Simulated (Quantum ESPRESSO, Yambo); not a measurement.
Planning a run of Yambo 5.3.0 on Te2Mo (2H monolayer). The input:

```
HF_and_locXC
rim_cut
RandQpts= 3000000
RandGvec= 100 RL
CUTGeo= "slab z"
EXXRLvcs= 88 Ry
VXCRLvcs= 352 Ry
% QPkrange
 7 | 7 | 30 | 33 |
 1 | 1 | 30 | 33 |
%
```

```sh
OMP_NUM_THREADS=1 mpirun -n 4 yambo -F gw5.in -J gw5 -C gw5 > gw5.log
```

The stored states that it reads are on a 6×6×1 mesh. The cell holds 3 atoms: 1 Mo and 2 Te. Cell: a = 3.560 Å, b = 3.560 Å, c = 17.000 Å, α = 90.0°, β = 90.0°, γ = 120.0°. Vacuum lies along c.

Q: How long will it take on 4 MPI ranks of Arm Neoverse V1, shared host, and how much memory?

It took 51 s; on shared hardware allow 25 s to 1.7 min. Peak host memory was 4.3 GiB.

The screening grows as filled bands × empty bands × pairs of k points, times the square of the screening basis for the matrix.

[Paths, hosts, dates, memory and timing lines, banners, echoed tables and standing remarks are left out of the program output.]

[Logs are printed without paths, hosts, clocks, repeated set-up lines and the standing remarks that a program may print on its own settings, such as how far it seeks lower states.]

[Runs of the session that timed out or met a known fault of the program may be left out.]

[Hosts, paths, dates, database ids (printed as entryN), source tags and the programs' standing remarks are cut or masked in the printed files.]

[This study's Quantum ESPRESSO runs used version 7.5.]
